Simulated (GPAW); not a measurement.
**Local fields in the sheet polarisability of BiAs (buckled honeycomb monolayer)**

What do local fields do to the response of BiAs (buckled honeycomb monolayer)?

Main program and level: GPAW 26.7.0; LDA and many-body steps on it, plane waves.

This is a report of a sequence of runs, with most program output left out.

## (1) Set-up

The cell holds 2 atoms: 1 As and 1 Bi. Its edges and angles: a = 3.882 Å, b = 3.882 Å, c = 12.500 Å, α = 90.0°, β = 90.0°, γ = 120.0°. Vacuum lies along c.

Structure file:

```xyz
2
Lattice="3.8825 0.0000 0.0000 -1.9412 3.3623 0.0000 0.0000 0.0000 12.5000" Properties=species:S:1:pos:R:3
As    0.0000    2.2415    5.4775
Bi    1.9412    1.1208    7.0225
```

The structure was relaxed with LDA. The runs that relaxed it are not among those shown. Spin-orbit coupling is left out unless a step names it.

## (2) Empty states on the mesh, 15×15×1 mesh, 217 bands

This step: GPAW 26.7.0; DFT, LDA, plane waves, PAW.

The sums over transitions need many empty states on a uniform mesh; this step solves for them.

run.py

```python
import json
import numpy as np
from gpaw.mpi import world
from gpaw import GPAW

calc = GPAW('gs.gpw').fixed_density(kpts={'size': (15, 15, 1), 'gamma': True},
    nbands=253,
    convergence={'bands': 217},
    txt='nscf.txt')
calc.write('full.gpw', mode='all')
res = {}
kpts = calc.get_ibz_k_points()
res['kpts'] = kpts
res['eigenvalues'] = [calc.get_eigenvalues(kpt=k) for k in range(len(kpts))]
res['n_electrons'] = calc.get_number_of_electrons()

if world.rank == 0:
    with open('result.json', 'w') as f:
        json.dump(res, f, default=lambda x: x.tolist())
```

Run with:

```
> mpirun -n 8 gpaw python run.py
```

Elapsed: 2.2 min, on 8 MPI ranks of Arm Neoverse V1, shared host; peak memory 1.9 GiB.

Numbers from this step:

```yaml
gap: 1.159 eV
k_of_the_valence_top: 0, 0, 0
k_of_the_conduction_bottom: 0, 0, 0
least_direct_gap: 1.159 eV
k_points_computed: 27
lowest_point_of_the_top_converged_band_above_the_valence_top: 63.8203 eV
```

On this mesh the gap is 1.159 eV.

## (3) RPA response

The response function is computed on a frequency grid, with local fields up to the given cutoff.

This step: linear response, RPA, on LDA, plane waves, PAW.

run.py

```python
import json
import numpy as np
from gpaw.mpi import world
from gpaw.response.df import DielectricFunction

df = DielectricFunction('full.gpw',
    ecut=50,
    nbands=217,
    eta=0.2,
    frequencies={'type': 'nonlinear', 'domega0': 0.05, 'omega2': 10.0},
    intraband=False,
    truncation='2D',
    txt='df.txt')
res = {'optical': {}, 'eels': []}
for d in 'x':
    y0, y = df.get_polarizability(direction=d, xc='RPA', filename=None)
    res['optical'][d] = [y0.real, y0.imag, y.real, y.imag]
res['w'] = df.get_frequencies()
for q_c in [[0.0666666667, 0, 0], [0.2, 0, 0], [0.4666666667, 0, 0], [0.8, 0, 0], [1.2, 0, 0]]:
    res['eels'].append(df.get_eels_spectrum(q_c=q_c, xc='RPA', filename=None))

if world.rank == 0:
    with open('result.json', 'w') as f:
        json.dump(res, f, default=lambda x: x.tolist())
```

Run with:

```
> mpirun -n 8 gpaw python run.py
```

Run time: 87 s. Hardware: 8 MPI ranks; peak memory 4.7 GiB.

This step gave:

* static polarisability of the sheet (Å): 6.171
* the same without local fields: 7.036

The static value is 6.17.

RPA, broadening 0.2 eV. Im polarisability of the sheet against photon energy; read off at these points:

| photon energy (eV) | xx, no local fields (Å) | xx, local fields (Å) |
| --- | --- | --- |
| 0.0 | 0 | 0 |
| 1.0 | 1.94 | 1.80 |
| 2.0 | 5.88 | 4.81 |
| 2.4 | 10.4 | 8.84 |
| 3.0 | 8.32 | 6.99 |
| 4.0 | 5.40 | 4.61 |
| 5.0 | 3.65 | 3.59 |
| 6.0 | 1.29 | 1.65 |
| 7.0 | 0.933 | 0.944 |
| 8.0 | 0.859 | 0.814 |
| 9.0 | 0.562 | 0.479 |
| 10.0 | 0.614 | 0.519 |
| 11.0 | 0.400 | 0.348 |
| 12.0 | 0.333 | 0.288 |
| 13.0 | 0.236 | 0.223 |
| 14.0 | 0.204 | 0.183 |
| 15.0 | 0.178 | 0.166 |
| 16.0 | 0.134 | 0.155 |
| 17.0 | 0.0865 | 0.156 |
| 18.0 | 0.0545 | 0.0901 |
| 19.0 | 0.0459 | 0.0620 |
| 20.0 | 0.0410 | 0.0550 |
| 21.0 | 0.0383 | 0.0497 |
| 22.0 | 0.0364 | 0.0461 |
| 23.0 | 0.0350 | 0.0449 |
| 24.0 | 0.0680 | 0.0615 |
| 25.0 | 0.0638 | 0.0566 |
| 26.0 | 0.128 | 0.101 |
| 27.0 | 0.0413 | 0.0753 |
| 28.0 | 0.0324 | 0.0434 |
| 29.0 | 0.0291 | 0.0359 |
| 30.0 | 0.0318 | 0.0377 |
| 31.0 | 0.0355 | 0.0398 |
| 32.0 | 0.0342 | 0.0384 |
| 33.0 | 0.0325 | 0.0360 |
| 34.0 | 0.0296 | 0.0321 |
| 35.0 | 0.0321 | 0.0325 |
| 36.0 | 0.0306 | 0.0302 |
| 37.0 | 0.0317 | 0.0302 |
| 38.0 | 0.0312 | 0.0315 |
| 39.0 | 0.0258 | 0.0265 |

## (4) RPA response, local-field cutoff (15×15×1 mesh, 217 bands, screening to 15 eV, broadening 0.2 eV)

run.py: that of step 3 with these lines changed.

```diff
@@ -6,3 +6,3 @@
 df = DielectricFunction('full.gpw',
-    ecut=50,
+    ecut=15,
     nbands=217,
@@ -18,3 +18,3 @@
 res['w'] = df.get_frequencies()
-for q_c in [[0.0666666667, 0, 0], [0.2, 0, 0], [0.4666666667, 0, 0], [0.8, 0, 0], [1.2, 0, 0]]:
+for q_c in [[0.4666666667, 0, 0]]:
     res['eels'].append(df.get_eels_spectrum(q_c=q_c, xc='RPA', filename=None))
```

Run with:

```
> mpirun -n 8 gpaw python run.py
```

Run time: 24 s. Hardware: 8 MPI ranks; peak memory 2.9 GiB; 3.2 min of CPU time.

This step gave:

* static polarisability of the sheet (Å): 6.535
* the same without local fields: 7.036

The static value is 6.54.

The Im polarisability of the sheet has structure finer than the step of the table below, so its rows give means over 2 eV, whole bins alone (the curve runs from 0 to 39.8 eV). Peaks (eV: height): xx, no local fields 2.4: 10.4; xx, local fields 2.4: 9.56.

RPA, broadening 0.2 eV. The Im polarisability of the sheet by photon energy; means over each step:

| photon energy (eV) | xx, no local fields (Å) | xx, local fields (Å) |
| --- | --- | --- |
| 2 | 6.29 | 5.79 |
| 4 | 5.98 | 5.29 |
| 6 | 1.66 | 1.74 |
| 8 | 0.865 | 0.856 |
| 10 | 0.550 | 0.527 |
| 12 | 0.321 | 0.313 |
| 14 | 0.197 | 0.203 |
| 16 | 0.132 | 0.160 |
| 18 | 0.0581 | 0.0832 |
| 20 | 0.0433 | 0.0570 |
| 22 | 0.0365 | 0.0452 |
| 24 | 0.0589 | 0.0599 |
| 26 | 0.104 | 0.101 |
| 28 | 0.0315 | 0.0390 |
| 30 | 0.0335 | 0.0361 |
| 32 | 0.0351 | 0.0368 |
| 34 | 0.0315 | 0.0322 |
| 36 | 0.0310 | 0.0305 |
| 38 | 0.0300 | 0.0305 |

## (5) RPA response, fewer bands (15×15×1 mesh, 15 bands, screening to 50 eV, broadening 0.2 eV)

run.py: that of step 4 with these lines changed.

```diff
@@ -6,4 +6,4 @@
 df = DielectricFunction('full.gpw',
-    ecut=15,
-    nbands=217,
+    ecut=50,
+    nbands=15,
     eta=0.2,
@@ -18,3 +18,3 @@
 res['w'] = df.get_frequencies()
-for q_c in [[0.4666666667, 0, 0]]:
+for q_c in []:
     res['eels'].append(df.get_eels_spectrum(q_c=q_c, xc='RPA', filename=None))
```

Run with:

```
> mpirun -n 8 gpaw python run.py
```

It took 5.2 s on 8 MPI ranks; peak memory 3.8 GiB; 40 s of CPU time.

This step gave:

- static polarisability of the sheet (Å): 6.011
- the same without local fields: 6.861

## (6) RPA response, scissors (15×15×1 mesh, 217 bands, screening to 50 eV, broadening 0.2 eV)

run.py: that of step 5 with these lines changed.

```diff
@@ -7,3 +7,3 @@
     ecut=50,
-    nbands=15,
+    nbands=217,
     eta=0.2,
@@ -12,2 +12,3 @@
     truncation='2D',
+    eshift=1.5,
     txt='df.txt')
```

Run with:

```
> mpirun -n 8 gpaw python run.py
```

Run time: 14 s. Hardware: 8 MPI ranks; peak memory 4.4 GiB; 1.8 min of CPU time.

This step gave:

| Property | Result |
| --- | --- |
| static polarisability of the sheet (Å) | 4.036 |
| the same without local fields | 4.521 |

The static value is 4.04.

RPA, broadening 0.2 eV. Table of Im polarisability of the sheet by photon energy; read off at these points:

| photon energy (eV) | xx, no local fields (Å) | xx, local fields (Å) |
| --- | --- | --- |
| 0.0 | 0 | 0 |
| 1.0 | 0.121 | 0.107 |
| 2.0 | 0.492 | 0.443 |
| 3.0 | 2.55 | 2.27 |
| 3.8 | 11.1 | 9.32 |
| 4.0 | 9.60 | 8.19 |
| 5.0 | 7.37 | 6.20 |
| 6.0 | 5.13 | 4.58 |
| 7.0 | 2.26 | 2.83 |
| 8.0 | 0.947 | 1.19 |
| 9.0 | 1.23 | 1.16 |
| 10.0 | 0.627 | 0.582 |
| 11.0 | 0.656 | 0.557 |
| 12.0 | 0.463 | 0.439 |
| 13.0 | 0.381 | 0.317 |
| 14.0 | 0.255 | 0.261 |
| 15.0 | 0.213 | 0.197 |
| 16.0 | 0.178 | 0.173 |
| 17.0 | 0.149 | 0.173 |
| 18.0 | 0.121 | 0.153 |
| 19.0 | 0.0650 | 0.118 |
| 20.0 | 0.0500 | 0.0792 |
| 21.0 | 0.0460 | 0.0649 |
| 22.0 | 0.0453 | 0.0618 |
| 23.0 | 0.0392 | 0.0510 |
| 24.0 | 0.0346 | 0.0471 |
| 25.0 | 0.0427 | 0.0492 |
| 26.0 | 0.0786 | 0.0724 |
| 27.0 | 0.118 | 0.0871 |
| 28.0 | 0.116 | 0.133 |
| 29.0 | 0.0319 | 0.0495 |
| 30.0 | 0.0299 | 0.0408 |
| 31.0 | 0.0335 | 0.0409 |
| 32.0 | 0.0374 | 0.0427 |
| 33.0 | 0.0371 | 0.0430 |
| 34.0 | 0.0346 | 0.0396 |
| 35.0 | 0.0325 | 0.0372 |
| 36.0 | 0.0313 | 0.0333 |
| 37.0 | 0.0313 | 0.0319 |
| 38.0 | 0.0305 | 0.0301 |
| 39.0 | 0.0325 | 0.0322 |

## (7) RPA response, no empty band (15×15×1 mesh, 10 bands, screening to 30 eV, broadening 0.2 eV)

run.py: that of step 6 with these lines changed.

```diff
@@ -6,4 +6,4 @@
 df = DielectricFunction('full.gpw',
-    ecut=50,
-    nbands=217,
+    ecut=30,
+    nbands=10,
     eta=0.2,
@@ -12,3 +12,2 @@
     truncation='2D',
-    eshift=1.5,
     txt='df.txt')
```

Run with:

```
> mpirun -n 8 gpaw python run.py
```

Run time: 4.3 s. Hardware: 8 MPI ranks; peak memory 1.3 GiB; 33 s of CPU time.

Numbers from this step:

```
static polarisability of the sheet (Å) : 0
the same without local fields          : 0
```

The run ended normally, though the input holds a fault or crude settings.

The fault put into this input: no empty band.

## (8) The runs together

Times are wall times on 8 MPI ranks of Arm Neoverse V1, shared host, good to a factor of about two.

The polarisability of a sheet is α = (ε − 1) L / 4π, with L the height of the cell, and does not depend on L.

| run | static polarisability (Å) | without local fields | time |
| --- | --- | --- | --- |
| RPA response | 6.17 | 7.04 | 87 s |
| RPA response, local-field cutoff (15×15×1 mesh, 217 bands, screening to 15 eV, broadening 0.2 eV) | 6.54 | 7.04 | 24 s |
| RPA response, fewer bands (15×15×1 mesh, 15 bands, screening to 50 eV, broadening 0.2 eV) | 6.01 | 6.86 | 5.2 s |
| RPA response, scissors (15×15×1 mesh, 217 bands, screening to 50 eV, broadening 0.2 eV) | 4.04 | 4.52 | 14 s |

## (9) Results

```
RPA response                                                                                      : static polarisability (Å) 6.17
RPA response, local-field cutoff (15×15×1 mesh, 217 bands, screening to 15 eV, broadening 0.2 eV) : static polarisability (Å) 6.54
RPA response, fewer bands (15×15×1 mesh, 15 bands, screening to 50 eV, broadening 0.2 eV)         : static polarisability (Å) 6.01
RPA response, scissors (15×15×1 mesh, 217 bands, screening to 50 eV, broadening 0.2 eV)           : static polarisability (Å) 4.04
```

**Reading.** In the optical limit the electronic static polarisability (Å) is 6.17, against 7.04 without local fields. RPA response, local-field cutoff (15×15×1 mesh, 217 bands, screening to 15 eV, broadening 0.2 eV): static polarisability (Å) = 6.54. RPA response, fewer bands (15×15×1 mesh, 15 bands, screening to 50 eV, broadening 0.2 eV): static polarisability (Å) = 6.01. RPA response, scissors (15×15×1 mesh, 217 bands, screening to 50 eV, broadening 0.2 eV): static polarisability (Å) = 4.04. ε(0) converges slowly with a Γ-centred mesh, and this one is not shown settled. Unless a shift is named, the levels are those of the density functional, and only a kernel with a long-range part can bind an exciton.

[Paths, hosts, dates, memory and timing lines, banners, echoed tables and standing remarks are left out of the program output.]

[Logs are printed without paths, hosts, clocks, repeated set-up lines and the standing remarks that a program may print on its own settings, such as how far it seeks lower states.]

[Runs of the session that timed out or met a known fault of the program may be left out.]

[Hosts, paths, dates, database ids (printed as entryN), source tags and the programs' standing remarks are cut or masked in the printed files.]
